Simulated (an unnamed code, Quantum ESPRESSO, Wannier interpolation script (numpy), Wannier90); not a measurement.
# 1T TaSSe monolayer: spin Hall conductivity from Wannier functions, part 3 of 3

Wanted: a Wannier model of 1T TaSSe monolayer with spin–orbit coupling and its spin Hall conductivity.

Quantum ESPRESSO and Wannier90; PBE, plane waves, spinors with spin–orbit coupling; Wannier interpolation.

So far. Step 4 (The state with spin–orbit coupling): The run, held to time reversal, converged; its Fermi energy lies at 1.20 eV on this program's zero.

### 10. Berry-phase sums

Level of this step: Wannier interpolation of PBE plane-wave DFT on spinors with spin-orbit coupling, PseudoDojo norm-conserving fully relativistic potentials; rigid bands, intrinsic parts (Wannier interpolation script (numpy)).

Now the model is summed over the zone. Several meshes show the convergence; the finer ones use the symmetry of the state to skip equivalent points.

A script takes Wannier90's subspace and gauge as they are, with no iterations of its own, and reads the exact spin matrices. Pairs of states closer than 0.02 eV are damped in the spin and orbital sums (the key broadening serves the optics alone). Meshes are rounded to multiples of the Wannier mesh, and the results are averaged over the point group, which imposes its zeros and equalities. The cell holds 16.2 Å along the normal, vacuum included. Logs give S/cm of that cell; tables and results give the sheet's conductance, and components with a current or field along the normal have no meaning.

Input file berry.in:

```
seed = w
model = wannier90
reduce_mesh = true
fermi_energy = 1.19540
temperature = 100
threads = 4
electrons = 17
meshes = 55 55 1  115 115 1  175 175 1
outer_window = -13.65 21.75
frozen_window = -13.65 4.2
broadening = 0.1
plane = -0.5 -0.5 -0.0  1 0 0  0 1 0
plane_points = 61
node_window = 0.2
node_mesh = 14
```

On the command line:

```bash
> python berry.py berry.in
```

What it wrote:

```text
Wannier interpolation of Berry-phase quantities

 bands 94, functions 28, k-points 25 (5 5 1), neighbours 8
 states in the outer window: 76 to 92; frozen: 22 to 22
 subspace: Omega_I = 32.6958 A^2 [...]; least singular value of the projections 2.31e-01; [...]; share on the trial orbitals 0.9334
 total spread 45.5228 A^2
   n      centre (A)                     spread (A^2)
   1    0.0000    0.0000    7.4896     2.4672
   2    0.0000    0.0000    7.4896     2.4672
   3    0.0000    0.0000    8.1487     1.9006
   4    0.0000    0.0000    8.1487     1.9006
   5    0.0000   -0.0379    8.0746     1.4927
   6    0.0000   -0.0379    8.0746     1.4927
[...]
sums are averaged over 12 operations of the point group (6 with time reversal)
 Fermi level of the model for 17 electrons at 100 K: 1.1939 eV (-2 meV from the typed one)
 model ready after 1 s

 anomalous Hall conductivity at the Fermi level (S/cm)
   mesh            T = 0: yz          zx          xy    |  T: yz          zx          xy       seconds   points summed
   55   55    1          0.0         0.0         0.0  |         0.0         0.0         0.0       1.0      3025
  115  115    1          0.0         0.0         0.0  |         0.0         0.0         0.0       0.4      1400
  175  175    1          0.0         0.0         0.0  |         0.0         0.0         0.0       0.9      3000
 mesh 55 55 1: spin Hall z:xy x:yz y:zx      -9.0       2.6      -9.1; orbital      24.9      56.0     -44.1; Nernst   0.000   0.000   0.000
 mesh 115 115 1: spin Hall z:xy x:yz y:zx      -9.5       2.3      -8.9; orbital      22.5      55.9     -46.7; Nernst   0.000   0.000   0.000
 mesh 175 175 1: spin Hall z:xy x:yz y:zx      -6.7       2.6      -9.0; orbital      23.0      55.9     -49.6; Nernst   0.000   0.000   0.000
 largest part removed by the averaging on the shifted mesh 55 55 1 (noise of model and mesh): ahc 8, shc 20, ohc 6

 at the Fermi level, T = 100 K: states below 17.000, density of states 1.625 /eV a cell
[...]
plasma energies xx yy zz (eV):    3.136    3.136    0.000
[...]
spin Hall conductivity ((hbar/e) S/cm); rows current, columns field
   x       171.3        0.0        0.0
             0.0     -171.3        2.6
             0.0        9.0        0.0
   y         0.0     -171.3       -2.6
          -171.3        0.0        0.0
            -9.0        0.0        0.0
   z         0.0       -6.7        0.0
             6.7        0.0        0.0
             0.0        0.0        0.0
 orbital (atom-centred) Hall conductivity ((hbar/e) S/cm); rows current, columns field
   x      -167.4        0.0        0.0
             0.0      167.4       55.9
             0.0       49.6        0.0
   y         0.0      167.4      -55.9
           167.4        0.0        0.0
           -49.6        0.0        0.0
   z         0.0       23.0        0.0
           -23.0        0.0        0.0
             0.0        0.0        0.0
 Berry curvature dipole D_ab:   0.0000   0.0049   0.0000  -0.0049   0.0000   0.0000   0.0000   0.0000   0.0000

[...]
curvature map on 61 x 61 points: largest |Omega| x y z (A^2)        2.3        2.1        7.9

 touching points of neighbouring bands within 0.2 eV: 4 found (0 s; the search isn't exhaustive)
    k (fractional)              lower band  E-EF (eV)  Chern number
   0.0000   0.0000   0.0000       17       0.009 line or unresolved
   0.0000   0.0018   0.0000       19       0.146 line or unresolved
   0.0000  -0.1452   0.0000       17      -0.020 line or unresolved
   0.0000   0.1452   0.0000       17      -0.020 line or unresolved

 done after 5 s
```

Elapsed: 5.1 s, on 4 threads of AMD EPYC 9R14 (Zen 4), shared host; peak memory 0.19 GiB; 12 s of CPU time.

The model follows the run's bands within 1.5 eV of the Fermi energy to 14 meV r.m.s. and 54 meV at worst, inside the 50 and 400 meV that were set as limits.

On the meshes from coarse to fine the spin Hall component z:xy at 100 K reads -0.038, -0.040 and -0.028 (hbar/e) e²/h. The value is small, and the last step changes it by about 0.01.

T = 100 K, mesh [175, 175, 1]. Table of spin Hall conductivity, z:xy by shift of the Fermi energy, zero at the neutral filling:

shift of the Fermi energy (eV), spin Hall conductivity, z:xy ((hbar/e) e²/h) and a bar from the least value:
```
    -1.50       0.40 #########################
    -1.40       0.40 #########################
    -1.30       0.41 #########################
    -1.20       0.42 #########################
    -1.10       0.42 #########################
    -1.00       0.54 ###########################
    -0.90       0.73 #############################
    -0.80       0.80 ##############################
    -0.65       0.77 ##############################
    -0.55       0.71 #############################
    -0.45       0.62 ############################
    -0.35       0.43 #########################
    -0.25       0.38 #########################
    -0.15       0.29 #######################
    -0.05       0.09 #####################
     0.00      -0.03 ###################
     0.05      -0.28 ################
     0.15      -0.48 #############
     0.25      -0.03 ###################
     0.35      -0.01 ###################
     0.45      -0.04 ###################
     0.55      -0.26 ################
     0.65      -0.43 ##############
     0.80      -0.71 ##########
     0.90      -1.04 ######
     1.00      -1.36 ##
     1.10      -1.49 
     1.20      -1.40 #
     1.30      -0.65 ###########
     1.40      -0.77 #########
     1.50      -0.86 ########
```

The orbital current is built from atom-centred L of all projected shells; its size, and at times its sign, hang on that choice and on the model.

T = 100 K, mesh [175, 175, 1]. Orbital Hall conductivity, z:xy against shift of the Fermi energy, zero at the neutral filling:

```tsv
shift of the Fermi energy (eV)	orbital Hall conductivity, z:xy ((hbar/e) e²/h)
-1.50	-0.146
-1.35	-0.711
-1.20	-0.939
-1.05	-1.04
-0.95	-0.584
-0.80	-0.086
-0.65	0.142
-0.50	0.151
-0.35	0.124
-0.20	0.103
-0.05	0.1
0.00	0.096
0.05	0.112
0.20	0.53
0.35	-0.266
0.50	-1.31
0.65	-2.27
0.80	-3.01
0.95	-3.62
1.05	-3.58
1.20	-2.71
1.35	-3.34
1.50	-0.557
```

Sign(Ω) log10(1 + |Ω|/Å²), Ω along z of the filled states over k along [1.0, 0.0, 0.0] and k along [0.0, 1.0, 0.0].

Ten even steps from '_' (-0.577) to '@' (0.577), each cell a mean:
```
++==------++********++------==++******++----------==##****++
**++====----==######++..--====++********==============******
****++====--::--####**::--====++++****##======++++======****
++****++++==--..--%%%%::::====++++****========++++++++======
--==##****++==--__--%%**__--==++++**%%==----====++++++====--
------######**++--__**%%--..==++**##%%--::----============--
----::::::**@@##++--==%%%%++--**##@@++..::::----==========--
==----::....::++++++==%%@@%%++**++++::....::----====**++**==
****%%@@##**==........==%%@@##::__......++%%@@%%##**********
**********##%%@@==______::##%%..______==@@%%##**************
++++++++++++++****++::....::--==......******++++++++++++++++
================------%%%%%%++**##%%%%##==----==============
--------------::..__++@@@@@@%%..::##@@@@@@++__..::----------
----------::..__..==%%%%%%@@##::__..++%%%%%%%%++--::__..----
++--==--++++****##%%%%##====--==..__..++======##%%%%##****++
**++++++++++****####%%==__::--**==....++**==::__--######****
**++++++++++++****##**..::--==++%%**..--@@**==--::::::******
**++++======++++****++..--====++**@@--..**@@**++==----::++**
++++++========++++++++----====++++####....**%%**++====----==
----++++++====++++++::----====++++**##--::::**##**++++==----
------++++++++++++++--------==++++**%%==::::::++****++++==--
==----::++**********==------==++******==--------==******++==
```
Columns: k along [1.0, 0.0, 0.0] from -0.5 to 0.5; rows upwards: k along [0.0, 1.0, 0.0] from -0.5 to 0.5.

### 11. Spin Hall conductivity by postw90

postw90 gives one component by its own formula, as a check of size and sign.

Input file w.win:

```
(the same file with)
berry = true
berry_task = shc
shc_method = qiao
berry_kmesh = 55 55 1
shc_alpha = 1
shc_beta = 2
shc_gamma = 3
kubo_adpt_smr = false
kubo_smr_fixed_en_width = 0.02
fermi_energy_min = 0.1954
fermi_energy_max = 2.1954
fermi_energy_step = 0.1
```

On the command line:

```bash
> OMP_NUM_THREADS=1 mpirun -n 4 postw90.x w > shc.out
```

What it wrote:

```text
[excerpt: banners, tables of k-points and intermediate centres left out]
                                    SYSTEM
                                    ------
                              Lattice Vectors (Ang)
                    a_1     3.442226  -0.000000  -0.000000
                    a_2    -1.721113   2.981055  -0.000000
                    a_3    -0.000000  -0.000000  16.250000
                   Unit Cell Volume:     166.74878  (Ang^3)
                        Reciprocal-Space Vectors (Ang^-1)
                    b_1     1.825326   1.053853   0.000000
                    b_2     0.000000   2.107705   0.000000
                    b_3     0.000000   0.000000   0.386658
 *----------------------------------------------------------------------------*
 |   Site       Fractional Coordinate          Cartesian Coordinate (Ang)     |
 +----------------------------------------------------------------------------+
 | ta   1   0.00000   0.00000   0.50440   |   -0.00000   0.00000   8.19649    |
 | s    1   0.33333   0.66667   0.59572   |   -0.00000   1.98737   9.68047    |
 | se   1   0.66667   0.33333   0.39988   |    1.72111   0.99368   6.49804    |
 *----------------------------------------------------------------------------*
 *-------------------------------- POSTW90 -----------------------------------*
 |  Number of Wannier Functions               :                28             |
 |  Number of electrons per state             :                 1             |
 |  Scissor shift applied to conduction bands :             0.000             |
 |  Number of valence bands                   :       not defined             |
 |  Fermi energy     :      21 steps from    0.195 to    2.195 eV             |
 |  Output verbosity (1=low, 5=high)          :                 1             |
[... cut ...]
 | Completeness relation is fully satisfied [Eq. (B1), PRB 56, 12847 (1997)]  |
 +----------------------------------------------------------------------------+
 |                  b_k Vectors (Ang^-1) and Weights (Ang^2)                  |
 |                  ----------------------------------------                  |
 |            No.         b_k(x)      b_k(y)      b_k(z)        w_b           |
 |            ---        --------------------------------     --------        |
 +----------------------------------------------------------------------------+
 |                           b_k Directions (Ang^-1)                          |
 |                           -----------------------                          |
 |            No.           x           y           z                         |
 |            ---        --------------------------------                     |
 +----------------------------------------------------------------------------+
 Reading restart information from file w.chk :
 written on   at 22:38:08 ... done
 Reading overlaps from w.mmn in get_AA_R
 Computed and read Wannier centres different. This can happen for guiding_centres=T
 Reading spin matrices from w.spn in get_SS_R : Created
 Reading spin matrices from w.spn in get_SHC_R : Created
 Reading overlaps from w.mmn in get_SHC_R
 Properties calculated in module  b e r r y
   * Spin Hall Conductivity
     Qiao's SHC (Phys.Rev.B 98.214402)
     Fermi energy scan
 Calculation started
 Interpolation grid: 55 55 1
 Using fixed smearing
       fixed smearing width    0.020 eV
 Output data files related to Spin Hall conductivity:
   * w-shc-fermiscan.dat
 All done: postw90 exiting
```

T = 0 K, mesh [55, 55, 1]. The spin Hall conductivity, z:xy by shift of the Fermi energy, zero at the Fermi energy typed for the model:

```tsv
shift of the Fermi energy (eV)	spin Hall conductivity, z:xy ((hbar/e) e²/h)
-1.000	0.412
-0.900	0.466
-0.800	0.23
-0.700	0.311
-0.600	0.938
-0.500	0.49
-0.400	0.014
-0.300	0.14
-0.200	0.35
-0.100	0.153
0.000	0.065
0.100	0.141
0.200	-0.239
0.300	0.012
0.400	-0.012
0.500	-0.051
0.600	-0.674
0.700	-0.912
0.800	-1.37
0.900	-1.91
1.000	-1.43
```

The scan is centred on the Fermi energy typed for the model. At zero temperature and on this coarse mesh it is a rough check: at zero shift it gives 0.065 against -0.028 from the script's dense sum, the other sign, so this small value isn't confirmed.

### 12. Summary of results

```json
{
 "spin Hall conductivity z:xy (spin:current,field) at 100 K": "-0.028 (hbar/e) e²/h",
 "orbital Hall conductivity z:xy at 100 K, atom-centred L of all projected shells": "0.096 (hbar/e) e²/h",
 "Wannier functions": "28, miss along the path 14 meV r.m.s. near the Fermi energy"
}
```

In words: The spin Hall conductivity z:xy is -0.028 (hbar/e) e²/h. The largest component of the tensor is another one, x:xx with 0.719 on the last mesh and 0.710 on the one before. In doubt: the spin Hall value (on the coarsest mesh the averaging over the point group removed a part that isn't small against it; on a common mesh the model from a second program gives -0.143 against -0.0281 for one component). The curvature on the map reaches about 7.9 Å². Only the intrinsic part is computed; wherever there are carriers, scattering adds side-jump and skew parts of either sign.

[Logs and program files are shortened in this print: banners, set-up blocks, solver, clock and traceback lines can be left out without a mark of their own.]

[Logs are printed without paths, hosts, clocks, repeated set-up lines and the standing remarks that a program may print on its own settings, such as how far it seeks lower states.]

[Hosts, paths, dates, database ids (printed as entryN), source tags and the programs' standing remarks are cut or masked in the printed files.]

[Where a cell is said to come from a database of computed structures, the database is the Materials Project.]

[Lattice constants of own cells that a recipe calls measured were typed without a cited source.]

[This study's Quantum ESPRESSO runs used version 7.5.]
